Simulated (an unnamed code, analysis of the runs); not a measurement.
# linear Tc chain: one bond drawn out, part 4 of 4

How fast does the current decay across a gap in a linear Tc chain?

unnamed code; DFT PBE, plane waves, PAW; relaxation of a chain's period (the session's first sound run).

So far, transmission at the energy nearest the Fermi level, one spin: step 4 (transmission between the leads, stretch of the bond -0.2 Å …) 5.75; step 7 (stretch of the bond 0.7 Å) 3.15; step 8 (stretch of the bond 1.2 Å) 1.55; step 9 (stretch of the bond 1.8 Å) 0.937; step 11 (stretch of the bond 2.5 Å) 0.479.

### Step 12. Transmission between the leads, stretch of the bond 3.3 Å, k-mesh 1×1×5

Level of this step: DFT PBE, plane waves, PAW; transmission of a junction in a chain (unnamed code).

The bond is now opened by 3.3 Å, the other bonds kept.

The cell differs from the one that the last finished run ended in (c 28.523 → 29.323 Å).

input.yaml

```yaml
crystal:
  lattice:
    - [7.5, 0.0, 0.0]
    - [0.0, 7.5, 0.0]
    - [0.0, 0.0, 29.3229557163]
  atoms:
    - { symbol: Tc, position: [0.5, 0.5, 0.0] }
    - { symbol: Tc, position: [0.5, 0.5, 0.073955015] }
    - { symbol: Tc, position: [0.5, 0.5, 0.147910031] }
    - { symbol: Tc, position: [0.5, 0.5, 0.221865046] }
    - { symbol: Tc, position: [0.5, 0.5, 0.295820062] }
    - { symbol: Tc, position: [0.5, 0.5, 0.369775077] }
    - { symbol: Tc, position: [0.5, 0.5, 0.556269907] }
    - { symbol: Tc, position: [0.5, 0.5, 0.630224923] }
    - { symbol: Tc, position: [0.5, 0.5, 0.704179938] }
    - { symbol: Tc, position: [0.5, 0.5, 0.778134954] }
    - { symbol: Tc, position: [0.5, 0.5, 0.852089969] }
    - { symbol: Tc, position: [0.5, 0.5, 0.926044985] }
kpoints:
  mp_grid: { grid: [1, 1, 5] }
scf:
  occupations: { method: fermi_dirac, width: 0.05 }
hamiltonian:
  xc: pbe
output:
  transmission:
    e_range: [-2, 2]
    de: 0.035
    kmesh: [1, 1]
    reduced_basis: true
    leads: [[11, 0]]
  dos: { projected: true, e_range: [-4, 3] }
  write_potential: true
  write_density: true
  volumetric_format: npy
```

On the command line:

```sh
$ dft run input.yaml --threads 4 --pin off --max-ram 8192MiB --backend cpu --events-out ev --progress --plain --runs-dir out
```

Numbers of over 12 decimals in the logs are rounded to 6 here.

Output:

```text
[...]
Crystal: 12 atoms, lattice volume = 1649.416 Å³
Basis set: ecut = 500 eV, 41971 PW (Γ)
Bands: 108, of which v1, the nominal top of the filled ones, is band 90 counted from 1 (89 counted from 0)
Symmetry: 16 space group operations
[...]
k-points: 3 of 5
[...]
points     : 1, standing for a mesh of 1 x 1
[...]
filled         : 47.3 meV under the level at which it is neutral
    channels       : 6.000000e0 a spin
[...]
junction   : crystal 0 to crystal 0, -0.54 to 26.61 Å
    transmission   : 1.430074e-1 a spin
[...]
conductance    : 1.9781e13 S/m² at 300 K (1.9791e13 on every other energy)
[...]
resistance     : 4.9344e-2 Ω µm² beyond half of each lead's own
[key lines of the parts left out:]
SCF converged after 15 iterations
Free energy (F): -64722.994667 eV
Fermi energy:    -1.803369 eV
```

Run time: 46 s. Hardware: 4 threads of Intel Xeon Platinum 8559C (Emerald Rapids), shared host; peak memory 3.9 GiB; 2.8 min of CPU time.

Table of transmission, one spin by energy, zero at the Fermi level:

```csv
energy (eV),"transmission, one spin"
-2.000,7.7e-4
-1.790,9.0e-4
-1.615,0.00103
-1.405,0.00645
-1.195,0.0177
-0.985,0.0298
-0.810,0.0415
-0.600,0.0622
-0.390,0.0902
-0.215,0.115
-0.005,0.143
0.205,0.170
0.415,0.198
0.590,0.225
0.800,0.259
1.010,0.295
1.185,0.327
1.395,0.368
1.605,0.412
1.815,0.460
```

The conductance is 0.144 G₀, with 6 channels a spin open in the lead. The conductance is 0.30 times that of the last run that gave one. The lead's Hamiltonian steps by 15.9 meV, which the program lets pass, though it counts in the error estimate.

### Step 13. The open system, stretch of the bond 4.2 Å, k-mesh 1×1×4

The bond is now opened by 4.2 Å, the other bonds kept.

The cell differs from the one that the last finished run ended in (c 29.323 → 30.223 Å).

input.yaml, the sections that differ from step 12:

```yaml
crystal:
  lattice:
    - [7.5, 0.0, 0.0]
    - [0.0, 7.5, 0.0]
    - [0.0, 0.0, 30.2229557163]
  atoms:
    - { symbol: Tc, position: [0.5, 0.5, 0.0] }
    - { symbol: Tc, position: [0.5, 0.5, 0.071752732] }
    - { symbol: Tc, position: [0.5, 0.5, 0.143505464] }
    - { symbol: Tc, position: [0.5, 0.5, 0.215258196] }
    - { symbol: Tc, position: [0.5, 0.5, 0.287010928] }
    - { symbol: Tc, position: [0.5, 0.5, 0.35876366] }
    - { symbol: Tc, position: [0.5, 0.5, 0.569483608] }
    - { symbol: Tc, position: [0.5, 0.5, 0.64123634] }
    - { symbol: Tc, position: [0.5, 0.5, 0.712989072] }
    - { symbol: Tc, position: [0.5, 0.5, 0.784741804] }
    - { symbol: Tc, position: [0.5, 0.5, 0.856494536] }
    - { symbol: Tc, position: [0.5, 0.5, 0.928247268] }
kpoints:
  mp_grid: { grid: [1, 1, 4] }
# scf, hamiltonian, output: as in step 12
```

Output:

```text
[...]
Crystal: 12 atoms, lattice volume = 1700.041 Å³
Basis set: ecut = 500 eV, 43247 PW (Γ)
Bands: 108, of which v1, the nominal top of the filled ones, is band 90 counted from 1 (89 counted from 0)
Symmetry: 16 space group operations
[...]
k-points: 3 of 4
[...]
points     : 1, standing for a mesh of 1 x 1
[...]
filled         : 48.5 meV under the level at which it is neutral
    channels       : 6.000000e0 a spin
[...]
junction   : crystal 0 to crystal 0, -0.54 to 27.51 Å
    transmission   : 2.791788e-2 a spin
[...]
conductance    : 3.8711e12 S/m² at 300 K (3.8741e12 on every other energy)
[...]
resistance     : 2.5712e-1 Ω µm² beyond half of each lead's own
[key lines of the parts left out:]
SCF converged after 15 iterations
Free energy (F): -64722.976488 eV
Fermi energy:    -1.859206 eV
```

It took 48 s on 4 threads; peak memory 4 GiB.

Table of transmission, one spin by energy, zero at the Fermi level:

```csv
energy (eV),"transmission, one spin"
-2.000,6.8e-5
-1.790,8.1e-5
-1.615,9.5e-5
-1.405,8.2e-4
-1.195,0.00241
-0.985,0.00427
-0.810,0.00621
-0.600,0.00990
-0.390,0.0154
-0.215,0.0209
-0.005,0.0279
0.205,0.0355
0.415,0.0446
0.590,0.0539
0.800,0.0670
1.010,0.0827
1.185,0.0982
1.395,0.121
1.605,0.148
1.815,0.182
```

The conductance is 0.0281 G₀, with 6 channels a spin open in the lead. The conductance is 0.20 times that of the last run that gave one. The lead's Hamiltonian steps by 15.7 meV, which the program lets pass, though it counts in the error estimate. The largest term of the program's error estimate is 6 %.

### Step 14. Side by side

Times are for 4 threads of Intel Xeon Platinum 8559C (Emerald Rapids), shared host. Results by setting:

```csv
no.,stretch of the bond (Å),conductance at 300 K (G₀),time,memory (GiB)
1,-0.2,5.746,37 s,3.5
2,0.3,5.282,38 s,3.5
3,0.7,3.134,40 s,3.6
4,1.2,1.543,43 s,3.6
5,1.8,0.9372,43 s,3.7
6,2.5,0.4804,43 s,3.8
7,3.3,0.1436,46 s,3.9
8,4.2,0.02810,48 s,4.0
```

The runs together. Transmission against energy, zero at the Fermi level:

```csv
energy (eV),-0.2,0.3,1.2,1.8,3.3,4.2
-2.000,2.57,2.14,0.229,0.0446,7.7e-4,6.8e-5
-1.790,2.57,2.23,0.259,0.0507,9.0e-4,8.1e-5
-1.615,2.43,2.32,0.300,0.0580,0.00103,9.5e-5
-1.405,3.30,2.79,0.707,0.186,0.00645,8.2e-4
-1.195,4.37,3.68,0.969,0.386,0.0177,0.00241
-0.985,4.78,3.98,1.08,0.520,0.0298,0.00427
-0.810,4.98,4.06,1.15,0.624,0.0415,0.00621
-0.600,5.26,4.27,1.22,0.732,0.0622,0.00990
-0.390,5.54,4.69,1.29,0.816,0.0902,0.0154
-0.215,5.68,5.06,1.40,0.874,0.115,0.0209
-0.005,5.75,5.29,1.55,0.937,0.143,0.0279
0.065,5.75,5.30,1.55,0.950,0.152,0.0303
0.205,5.74,5.23,1.50,0.964,0.170,0.0355
0.415,5.66,4.96,1.45,0.985,0.198,0.0446
0.590,5.55,4.67,1.43,1.00,0.225,0.0539
0.800,3.79,3.54,1.41,1.02,0.259,0.0670
1.010,3.77,3.52,1.41,1.04,0.295,0.0827
1.185,3.76,3.50,1.42,1.06,0.327,0.0982
1.395,3.74,3.48,1.44,1.08,0.368,0.121
1.605,3.72,3.47,1.47,1.10,0.412,0.148
1.815,3.69,3.46,1.52,1.14,0.460,0.182
```

### Step 15. Fit

This step: exponential fit of the tunnelling conductance (analysis of the runs above).

A straight line through the logarithm tests for exponential decay.

Conductance of the junction against stretch of one bond:

```csv
stretch of one bond (Å),conductance of the junction (G₀)
1.800,0.937
2.500,0.480
3.300,0.144
4.200,0.0281
```

Least-squares line through the logarithm of the conductance of the junction (ln values against stretch of one bond). The fit:

```csv
slope,intercept,r.m.s. residual,points
-1.477,2.778,0.1676,4
```

By hand, from the two widest gaps: β = ln(0.144 / 0.0281) / 0.9 Å = 1.81 per Å. With G ∝ exp(−2κd), κ = 0.906 Å⁻¹, and a flat barrier of ħ²κ²/2m = 3.81 eV·Å² × κ² = 3.13 eV would give it.

### Step 16. A varied input: kpoints.mp_grid.shift = [0.0, 0.0, 0.5]

This step: DFT PBE, plane waves, PAW; transmission of a junction in a chain; changed: kpoints.mp_grid.shift = [0.0, 0.0, 0.5] (unnamed code).

The atoms of the transmission run (1.2 Å) are kept and the input is varied, to see whether the result depends on it.

input.yaml, the sections that differ from step 13:

```yaml
crystal:
  lattice:
    - [7.5, 0.0, 0.0]
    - [0.0, 7.5, 0.0]
    - [0.0, 0.0, 27.2229557163]
  atoms:
    - { symbol: Tc, position: [0.5, 0.5, 0.0] }
    - { symbol: Tc, position: [0.5, 0.5, 0.079659963] }
    - { symbol: Tc, position: [0.5, 0.5, 0.159319926] }
    - { symbol: Tc, position: [0.5, 0.5, 0.238979889] }
    - { symbol: Tc, position: [0.5, 0.5, 0.318639852] }
    - { symbol: Tc, position: [0.5, 0.5, 0.398299815] }
    - { symbol: Tc, position: [0.5, 0.5, 0.522040222] }
    - { symbol: Tc, position: [0.5, 0.5, 0.601700185] }
    - { symbol: Tc, position: [0.5, 0.5, 0.681360148] }
    - { symbol: Tc, position: [0.5, 0.5, 0.761020111] }
    - { symbol: Tc, position: [0.5, 0.5, 0.840680074] }
    - { symbol: Tc, position: [0.5, 0.5, 0.920340037] }
kpoints:
  mp_grid: { grid: [1, 1, 5], shift: [0.0, 0.0, 0.5] }
# scf, hamiltonian, output: as in step 13
```

Output:

```text
[...]
Crystal: 12 atoms, lattice volume = 1531.291 Å³
Basis set: ecut = 500 eV, 38963 PW (Γ)
Bands: 108, of which v1, the nominal top of the filled ones, is band 90 counted from 1 (89 counted from 0)
Symmetry: 16 space group operations
[...]
k-points: 3 of 5
[...]
SCF iter   1: F=—  HF=-64737.274416 eV  |F-HF|=—  |Δ(HF+E_count)|=         —  Δρ=4.37e-2  dr2=1.42e2  ethr=3.10e-3  ⟨swp⟩=5.7  Hψ=1228  notcnv=0
[...]
SCF iter  14: F=-64723.717064 eV  HF=-64723.717064 eV  |F-HF|=6.23e-8  |Δ(HF+E_count)|=   6.37e-8  Δρ=1.50e-6  dr2=8.55e-8  ethr=5.56e-11  ⟨swp⟩=4.3  Hψ=959  notcnv=0
SCF 1 converged in 14 iterations: F = -64723.717064 eV  dr2 = 8.55e-8
[...]
transmission: 37 of 222 steps passed
transmission: 74 of 222 steps passed
[...]
transmission: 222 of 222 steps passed
[...]
SCF converged after 14 iterations
Free energy (F): -64723.717064 eV
[...]
Internal energy: -64723.389547 eV  (E = F + TS)
E sigma→0 (E₀):  -64723.553305 eV
Entropy (-TS):   -0.327517 eV (-27.293 meV/atom)
Fermi energy:    -1.694244 eV
[...]
--- Band table (eV) ---
  k-point 0: bands = [... 86 lower, -1.9028, -1.8074, -1.6772, -1.6772, -1.6523, -1.6478, -1.4644, -1.4601, ... 14 higher]
  k-point 1: bands = [... 86 lower, -1.8823, -1.7823, -1.7823, -1.7447, -1.6781, -1.6725, -1.4752, -1.4439, ... 14 higher]
  k-point 2: bands = [... 86 lower, -1.8458, -1.8458, -1.7794, -1.7329, -1.7037, -1.6945, -1.6881, -1.4319, ... 14 higher]
--- Transmission ---
  basis      : 593 plane waves across, 37 finite elements along
  points     : 1, standing for a mesh of 1 x 1
[...]
filled         : 31.2 meV under the level at which it is neutral
    channels       : 6.000000e0 a spin
[...]
junction   : crystal 0 to crystal 0, -0.54 to 24.51 Å
    transmission   : 1.545311e0 a spin
[...]
conductance    : 2.1207e14 S/m² at 300 K (2.1203e14 on every other energy)
[...]
resistance     : 3.5054e-3 Ω µm² beyond half of each lead's own
```

Run time: 43 s. Hardware: 4 threads; peak memory 3.6 GiB.

Numbers from this step:

* energy at zero smearing: -64723.5533 eV
* transmission at the energy nearest the Fermi level, one spin: 1.545
* step of the lead's Hamiltonian: 14.8 meV
* conductance of the junction: 1.540 G₀

Table of transmission, one spin by energy, zero at the Fermi level:

```csv
energy (eV),"transmission, one spin"
-2.000,0.227
-1.790,0.257
-1.615,0.297
-1.405,0.689
-1.195,0.963
-0.985,1.08
-0.810,1.15
-0.600,1.22
-0.390,1.29
-0.215,1.39
-0.005,1.55
0.030,1.55
0.205,1.50
0.415,1.45
0.590,1.43
0.800,1.41
1.010,1.41
1.185,1.42
1.395,1.44
1.605,1.47
1.815,1.52
```

It took 43 s against 43 s for the run it varies, and the conductance is 1.54 G₀ against 1.54 G₀.

Side by side:

```csv
quantity,this run,the run it varies,difference
"transmission at the energy nearest the Fermi level, one spin",1.5453,1.5489,-0.00356
conductance of the junction (G₀),1.5396,1.5432,-0.00356
```

### Step 17. The same system on other settings

This step: DFT PBE, plane waves, PAW; transmission of a junction in a chain; changed: output.transmission.e_range = [-1, 1], output.transmission.de = 0.035 (unnamed code).

The atoms of the transmission run (1.2 Å) are kept and the input is varied, to see whether the result depends on it.

input.yaml: that of step 16 with these lines changed.

```diff
@@ -19,3 +19,3 @@
 kpoints:
-  mp_grid: { grid: [1, 1, 5], shift: [0.0, 0.0, 0.5] }
+  mp_grid: { grid: [1, 1, 5] }
 scf:
@@ -26,3 +26,3 @@
   transmission:
-    e_range: [-2, 2]
+    e_range: [-1, 1]
     de: 0.035
```

Output:

```text
[...]
Crystal: 12 atoms, lattice volume = 1531.291 Å³
Basis set: ecut = 500 eV, 38963 PW (Γ)
Bands: 108, of which v1, the nominal top of the filled ones, is band 90 counted from 1 (89 counted from 0)
Symmetry: 16 space group operations
[...]
k-points: 3 of 5
[...]
SCF iter   1: F=—  HF=-64737.270069 eV  |F-HF|=—  |Δ(HF+E_count)|=         —  Δρ=4.36e-2  dr2=1.42e2  ethr=3.10e-3  ⟨swp⟩=5.7  Hψ=1181  notcnv=0
[...]
SCF iter  15: F=-64723.716161 eV  HF=-64723.716161 eV  |F-HF|=2.14e-8  |Δ(HF+E_count)|=   8.49e-9  Δρ=7.25e-7  dr2=2.56e-8  ethr=5.56e-11  ⟨swp⟩=3.7  Hψ=579  notcnv=0
SCF 1 converged in 15 iterations: F = -64723.716161 eV  dr2 = 2.56e-8
[...]
transmission: 37 of 222 steps passed
transmission: 74 of 222 steps passed
[...]
transmission: 222 of 222 steps passed
[...]
SCF converged after 15 iterations
Free energy (F): -64723.716161 eV
[...]
Internal energy: -64723.388958 eV  (E = F + TS)
E sigma→0 (E₀):  -64723.552559 eV
Entropy (-TS):   -0.327203 eV (-27.267 meV/atom)
Fermi energy:    -1.683386 eV
[...]
--- Band table (eV) ---
  k-point 0: bands = [... 86 lower, -1.8968, -1.8098, -1.6487, -1.6487, -1.6380, -1.6336, -1.4588, -1.4543, ... 14 higher]
  k-point 1: bands = [... 86 lower, -1.8844, -1.7712, -1.7164, -1.7164, -1.6542, -1.6491, -1.4456, -1.4416, ... 14 higher]
  k-point 2: bands = [... 86 lower, -1.8631, -1.8192, -1.8192, -1.7076, -1.6802, -1.6741, -1.6157, -1.4257, ... 14 higher]
--- Transmission ---
  basis      : 593 plane waves across, 37 finite elements along
  points     : 1, standing for a mesh of 1 x 1
[...]
filled         : 28.5 meV under the level at which it is neutral
    channels       : 6.000000e0 a spin
[...]
junction   : crystal 0 to crystal 0, -0.54 to 24.51 Å
    transmission   : 1.553691e0 a spin
[...]
conductance    : 2.1255e14 S/m² at 300 K (2.1248e14 on every other energy)
[...]
resistance     : 3.4947e-3 Ω µm² beyond half of each lead's own
```

It took 29 s on 4 threads; peak memory 3.6 GiB; 1.7 min of CPU time.

Numbers from this step:

- energy at zero smearing: -64723.5526 eV
- transmission at the energy nearest the Fermi level, one spin: 1.554
- step of the lead's Hamiltonian: 15.4 meV
- conductance of the junction: 1.543 G₀

Transmission, one spin against energy, zero at the Fermi level:

```csv
energy (eV),"transmission, one spin"
-1.000,1.07
-0.930,1.11
-0.895,1.12
-0.825,1.15
-0.790,1.16
-0.720,1.18
-0.685,1.19
-0.615,1.21
-0.580,1.22
-0.510,1.25
-0.475,1.26
-0.405,1.29
-0.370,1.30
-0.300,1.34
-0.230,1.38
-0.195,1.41
-0.125,1.47
-0.090,1.50
-0.020,1.54
0.015,1.55
0.050,1.56
0.085,1.55
0.120,1.54
0.190,1.51
0.225,1.49
0.295,1.47
0.365,1.46
0.400,1.45
0.470,1.44
0.505,1.44
0.575,1.44
0.610,1.43
0.680,1.43
0.715,1.42
0.785,1.41
0.820,1.41
0.890,1.41
0.925,1.41
0.995,1.41
```

It took 29 s against 43 s for the run it varies, and the conductance is 1.54 G₀ against 1.54 G₀.

The two runs compared:

```csv
quantity,this run,the run it varies,difference
"transmission at the energy nearest the Fermi level, one spin",1.5537,1.5489,0.00482
conductance of the junction (G₀),1.5431,1.5432,-7.3e-5
```

### Step 18. Summary of results

| Item | Value |
| --- | --- |
| conductance, bond stretched by -0.2 Å | 5.75 G₀ |
| conductance, bond stretched by 0.3 Å | 5.28 G₀ |
| conductance, bond stretched by 0.7 Å | 3.13 G₀ |
| conductance, bond stretched by 1.2 Å | 1.54 G₀ |
| conductance, bond stretched by 1.8 Å | 0.937 G₀ |
| conductance, bond stretched by 2.5 Å | 0.480 G₀ |
| conductance, bond stretched by 3.3 Å | 0.144 G₀ |
| conductance, bond stretched by 4.2 Å | 0.0281 G₀ |
| mean slope of −ln G over the 4 widest gaps | 1.48 per Å, one decade in 1.56 Å |

**Reading.** The conductance falls from 5.75 G₀ to 0.0281 G₀ as the bond goes from -0.2 to 4.2 Å of stretch. The fit over the 4 widest gaps begins near contact or bends, so its slope of 1.48 per Å is a mean and no vacuum decay constant. The other bonds were kept at the relaxed length, so the jump to contact of a real chain is absent. Transport is coherent and elastic here: the atoms are frozen, so scattering by vibrations plays no part. A junction with open d shells ran without spin, and none was tried there; atoms at the junction may want a moment. The lead's cell of one atom keeps the chain straight and evenly spaced; a zigzag or dimerised form may lie lower.

[Logs are printed without paths, hosts, clocks, repeated set-up lines and the standing remarks that a program may print on its own settings, such as how far it seeks lower states.]

[Hosts, paths, dates, database ids (printed as entryN), source tags and the programs' standing remarks are cut or masked in the printed files.]
